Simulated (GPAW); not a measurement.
# Na K-edge XANES of NaHF2 (R-3m)

Aim: the dependence of the Na K near-edge features of NaHF2 (R-3m) on volume.

Calculated with GPAW 26.7.0; X-ray absorption from dipole matrix elements to empty bands, plane-wave PAW LDA.

**1. The starting structure**

It takes space group R-3m (No. 166, trigonal). Conventional cell: a = 3.474 Å, b = 3.474 Å, c = 13.750 Å, α = 90.00°, β = 90.00°, γ = 120.00°. Nearest to Na lie 6 F at 2.32 Å. Nearest to F lie 1 H at 1.13 Å and 3 Na at 2.32 Å. Nearest to H lie 2 F at 1.13 Å. Farther neighbours and most contacts between anions are not listed.

Structure file:

```
Na F H
1.0
     1.73700    1.00286    4.58333
    -1.73700    1.00286    4.58333
     0.00000   -2.00571    4.58333
Na F H
1 2 1
Direct
  0.00000 0.00000 0.00000
  0.58240 0.58240 0.58240
  0.41760 0.41760 0.41760
  0.50000 0.50000 0.50000
```

**2. Ground state of the crystal**

A plain self-consistent run shows whether there is a gap, which decides the set-up of the core-hole run.

The input, scf.py:

```python
import numpy as np
from ase import Atoms
from ase.parallel import parprint, paropen
from gpaw import GPAW, PW, FermiDirac, Mixer, MixerDif, setup_paths
from gpaw.test import gen
setup_paths.insert(0, '.')
gen('Na', name='nch1s', xcname='LDA', corehole=(1, 0, 0), write_xml=True)
from gpaw.mpi import world
world.barrier()

atoms = Atoms('NaF2H',
    cell=[[1.737, 1.00285742, 4.58333333],
     [-1.737, 1.00285742, 4.58333333],
     [0, -2.00571484, 4.58333333]],
    scaled_positions=[[0, 0, 0],
     [0.5824, 0.5824, 0.5824],
     [0.4176, 0.4176, 0.4176],
     [0.5, 0.5, 0.5]],
    pbc=True)
atoms.calc = calc = GPAW(legacy_gpaw=True, mode=PW(500), xc='LDA', setups={0: 'nch1s'},
    kpts={'size': (8, 8, 8), 'gamma': True}, occupations=FermiDirac(0.05),
    charge=0, mixer=Mixer(0.1, 5, 50), maxiter=150,
    convergence={'density': 0.0001}, txt='scf.txt')
energy = atoms.get_potential_energy() + calc.get_reference_energy()
ef = calc.get_fermi_level()
out = dict(energy=energy, fermi=ef, forces=atoms.get_forces().tolist())
parprint(f'all-electron energy {energy:.4f} eV, Fermi level {ef:.4f} eV')
ev = np.array([[calc.get_eigenvalues(k, s) for k in range(len(calc.get_ibz_k_points()))] for s in range(calc.get_number_of_spins())])
out['homo'], out['lumo'], out['counts'] = ev[ev < ef].max(), ev[ev > ef].min(), sorted(set((ev < ef).sum((0, 2)).tolist()))
out['filled'] = (ev[:, 0] < ef).sum(1).tolist()
import json
with paropen('out.json', 'w') as f:
    json.dump(out, f)
```

The run is started by

```bash
$ OMP_NUM_THREADS=1 mpirun -n 2 gpaw python scf.py
```

Numbers of over 12 decimals in the logs are rounded to 6 here.

Log:

```text
Input parameters:
  convergence: {density: 0.0001}
  kpts: {gamma: True,
         size: (8, 8, 8)}
  maxiter: 150
  mixer: {backend: pulay,
          beta: 0.1,
          method: separate,
          nmaxold: 5,
          weight: 50}
  mode: {ecut: 500.0,
         name: pw}
  occupations: {fixmagmom: False,
                name: fermi-dirac,
                width: 0.05}
  setups: {0: nch1s}

Initialize ...

[... PAW data sets ...]

Reference energy: -9808.755087  # eV

Spin-paired calculation

[... convergence settings ...]
Symmetries present (total): 4
  [... symmetry matrices ...]

512 k-points: 8 x 8 x 8 Monkhorst-Pack grid + [1/16,1/16,1/16]
150 k-points in the irreducible part of the Brillouin zone
       k-points in crystal coordinates                weights
   0:     0.00000000    0.00000000    0.00000000          1/512
   1:     0.00000000    0.00000000    0.12500000          2/512
   2:     0.00000000    0.00000000    0.25000000          2/512
   3:     0.00000000    0.00000000    0.37500000          2/512
   4:     0.00000000    0.00000000    0.50000000          1/512
   5:     0.12500000   -0.12500000    0.00000000          2/512
   6:     0.12500000   -0.12500000    0.12500000          4/512
   7:     0.12500000   -0.12500000    0.25000000          4/512
   8:     0.12500000   -0.12500000    0.37500000          4/512
   9:     0.12500000   -0.12500000    0.50000000          2/512
          ...
 149:     0.50000000    0.50000000    0.50000000          1/512

Wave functions: Plane wave expansion
  Cutoff energy: 500.000 eV
  Number of coefficients (min, max): 1187, 1240
  Pulay-stress correction: 0.000000 eV/Ang^3 (de/decut=0.000000)
  Using FFTW library
  Wavefunction extrapolation:
    Improved wavefunction reuse through dual PAW basis

Occupation numbers: Fermi-Dirac:
  width: 0.0500  # eV

Eigensolver
   Davidson(niter=2)

Densities:
  Coarse grid: 27*27*27 grid
  Fine grid: 54*54*54 grid
  Total Charge: 0.000000

Density mixing:
  Method: separate
  Backend: pulay
  Linear mixing parameter: 0.1
  old densities: 5
  Width of damping distribution: 1.1
  Damping of long wavelength oscillations: 50

[... Hamiltonian set-up ...]
Number of atoms: 4
Number of atomic orbitals: 16
Number of bands in calculation: 16
Number of valence electrons: 22
Bands to converge: occupied

... initialized

Initializing position-dependent things.

Density initialized from atomic densities
Creating initial wave functions:
  16 bands from LCAO basis set

       F

       H
       F

       Na

Atomic positions and initial magnetic moments

Positions:
   0 Na     0.000000    0.000000    0.000000    ( 0.0000,  0.0000,  0.0000)
   1 F      0.000000   -0.000000    8.008000    ( 0.0000,  0.0000,  0.0000)
   2 F      0.000000   -0.000000    5.742000    ( 0.0000,  0.0000,  0.0000)
   3 H      0.000000    0.000000    6.875000    ( 0.0000,  0.0000,  0.0000)

Unit cell:
           periodic     x           y           z      points  spacing
  1. axis:    yes    1.737000    1.002857    4.583333    27     0.1089
  2. axis:    yes   -1.737000    1.002857    4.583333    27     0.1089
  3. axis:    yes    0.000000   -2.005715    4.583333    27     0.1089

  Lengths:   5.002983   5.002983   5.002983
  Angles:   40.631430  40.631430  40.631430

Effective grid spacing dv^(1/3) = 0.1345

iter:   1   -19.297164
iter:   2   -18.914705   -1.53  -1.20
iter:   3   -18.470340   -1.12  -1.28
iter:   4   -18.459587   -2.21  -1.52
iter:   5   -18.445662   -2.44  -1.90
iter:   6   -18.447711   -3.15  -2.75
iter:   7   -18.445476c  -3.74  -2.52
iter:   8   -18.445503c  -3.48  -2.94
iter:   9   -18.445183c  -4.15  -3.08
iter:  10   -18.445179c  -6.71  -4.00c
iter:  11   -18.445180c  -6.58  -4.51c
iter:  12   -18.445179c  -7.71c -4.46c

Converged after 12 iterations.

Dipole moment: (-0.000000, 0.000000, -0.000000) |e|*Ang

Energy contributions relative to reference atoms: (reference = -9808.755087)

Kinetic:        +19.581218
Potential:      -20.253570
External:        +0.000000
XC:             -18.172144
Entropy (-ST):   +0.000000
Local:           +0.399316
SIC:             +0.000000
--------------------------
Free energy:    -18.445179
Extrapolated:   -18.445179

Showing only first 2 kpts
 Kpt  Band  Eigenvalues  Occupancy
  0     9     -4.06109    2.00000
  0    10     -3.99453    2.00000
  0    11      2.76498    0.00000
  0    12      9.03946    0.00000

  1     9     -4.07617    2.00000
  1    10     -3.96875    2.00000
  1    11      3.18924    0.00000
  1    12      9.13953    0.00000

Fermi level: -1.79454

Gap: 6.597 eV
Transition (v -> c):
  (s=0, k=149, n=10, [0.50, 0.50, 0.50]) -> (s=0, k=0, n=11, [0.00, 0.00, 0.00])
Direct/indirect transitions are different
Direct gap: 6.760 eV
Transition at: (s=0, k=0, n=10, [0.00, 0.00, 0.00])

Forces in eV/Ang:
  0 Na    0.00000    0.00000    0.00000
  1 F     0.00000    0.00000    0.39295
  2 F     0.00000   -0.00000   -0.39295
  3 H     0.00000    0.00000    0.00000
Scalar-relativistic atomic LDA calculation for Na (Sodium, Z=11)
Core hole in 1s state (1s occupation: 2.0)
450 radial gridpoints.
|------------------------------------------------|
|------------------------------------------------|
[... the atom generator's iteration count ...]

Energy contributions:
-------------------------
Kinetic:     +161.500230
XC:           -13.538620
Potential:   -309.611169
-------------------------
Total:       -161.649559

state      eigenvalue         ekin         rmax
-----------------------------------------------
1s^2.0 :   -37.779015    55.931653        0.093
2s^2.0 :    -2.070044     6.803056        0.609
2p^6.0 :    -1.059325     5.944816        0.540
3s^1.0 :    -0.103607     0.361914        3.239
3p^0.0 :    -0.028429     0.162927        4.946
-----------------------------------------------
(units: Bohr and Hartree)

Generating PAW setup
Kinetic energy of the core from tauc = 125.663498
Cutoffs:
rc(s)=2.270
rc(p)=2.300
rc(d)=2.340
rc(vbar)=2.330
rc(comp)=2.230
rc(nct)=2.340

Kinetic energy of the core states: 125.469417
Charge: 0.0
Core electrons: 4.0
Valence electrons: 7.0
Pseudo-core charge: 0.145027
Shape function alpha=2.011
Pseudo-electron charge 1.893155
state    eigenvalue         norm
--------------------------------
3s(1) :    -0.103607     0.998378
*s    :     0.896393
2p(6) :    -1.059325     0.124958
3p(0) :    -0.028429     0.994890
*d    :     0.000000
--------------------------------

Diagonalizing with gridspacing h=0.050

state   all-electron     PAW
-------------------------------
3s:      -0.103607    -0.103618
2p:      -1.059325    -1.059594
*d:                    0.024976
*f:                    0.060628
-------------------------------
all-electron energy -9827.2003 eV, Fermi level -1.7945 eV
```

Run time: 42 s. Hardware: 2 MPI ranks of Arm Neoverse V2, shared host; peak memory 0.22 GiB.

The mesh shows a gap of 6.60 eV, so the hole is first treated in a charged cell, without the excited electron.

**3. Reference energy of the supercell**

The photon energy needs a difference of total energies, so the cell and mesh of the coming hole run are first run without a hole.

Edit scf.py of step 2 so:

```diff
@@ -10,13 +10,25 @@
 
-atoms = Atoms('NaF2H',
-    cell=[[1.737, 1.00285742, 4.58333333],
-     [-1.737, 1.00285742, 4.58333333],
-     [0, -2.00571484, 4.58333333]],
+atoms = Atoms('Na4F8H4',
+    cell=[[3.474, -2.00571484, 4.58333333],
+     [-3.474, -2.00571484, 4.58333333],
+     [0, -4.01142967, -4.58333333]],
     scaled_positions=[[0, 0, 0],
-     [0.5824, 0.5824, 0.5824],
-     [0.4176, 0.4176, 0.4176],
-     [0.5, 0.5, 0.5]],
+     [0.5, 0.5, 0],
+     [0, 0.5, 0.5],
+     [0.5, 0, 0.5],
+     [0.5824, 0.5824, 0.4176],
+     [0.0824, 0.0824, 0.4176],
+     [0.5824, 0.0824, 0.9176],
+     [0.0824, 0.5824, 0.9176],
+     [0.4176, 0.4176, 0.5824],
+     [0.9176, 0.9176, 0.5824],
+     [0.4176, 0.9176, 0.0824],
+     [0.9176, 0.4176, 0.0824],
+     [0.5, 0.5, 0.5],
+     [0, 0, 0.5],
+     [0.5, 0, 0],
+     [0, 0.5, 0]],
     pbc=True)
 atoms.calc = calc = GPAW(legacy_gpaw=True, mode=PW(500), xc='LDA', setups={0: 'nch1s'},
-    kpts={'size': (8, 8, 8), 'gamma': True}, occupations=FermiDirac(0.05),
+    kpts={'size': (3, 3, 3), 'gamma': True}, occupations=FermiDirac(0.02),
     charge=0, mixer=Mixer(0.1, 5, 50), maxiter=150,
```

Log:

```text
Input parameters:
  convergence: {density: 0.0001}
  kpts: {gamma: True,
         size: (3, 3, 3)}
  maxiter: 150
  mixer: {backend: pulay,
          beta: 0.1,
          method: separate,
          nmaxold: 5,
          weight: 50}
  mode: {ecut: 500.0,
         name: pw}
  occupations: {fixmagmom: False,
                name: fermi-dirac,
                width: 0.02}
  setups: {0: nch1s}

Initialize ...

[...]
3s(1) :    -0.103607     0.998378
*s    :     0.896393
2p(6) :    -1.059325     0.124958
3p(0) :    -0.028429     0.994890
*d    :     0.000000
--------------------------------

Diagonalizing with gridspacing h=0.050

state   all-electron     PAW
-------------------------------
3s:      -0.103607    -0.103618
2p:      -1.059325    -1.059594
*d:                    0.024976
*f:                    0.060628
-------------------------------
all-electron energy -39308.7970 eV, Fermi level -1.8060 eV
[key lines of the parts left out:]
Converged after 13 iterations.
Dipole moment: (0.000000, -0.000000, 0.000000) |e|*Ang
Free energy:    -73.776659
Fermi level: -1.80597
```

It took 24 s on 2 MPI ranks; peak memory 0.3 GiB; 47 s of CPU time.

Reference energy: -39308.797 eV with the cores included.

(Continued in part 2 of 3.)

[Banner, clock and machine lines of the logs are left out without a mark of their own.]

[Logs are printed without paths, hosts, clocks, repeated set-up lines and the standing remarks that a program may print on its own settings, such as how far it seeks lower states.]

[Hosts, paths, dates, database ids (printed as entryN), source tags and the programs' standing remarks are cut or masked in the printed files.]

[Lists of maxima count a maximum above −3 eV only where it reaches 4 % of the highest in the window and stands out from its surroundings by 2 % of it (1.5 % where it reaches 55 %); shoulders and weaker maxima are passed over, and of the rest the first, up to two pre-edge ones and the few strongest are named.]
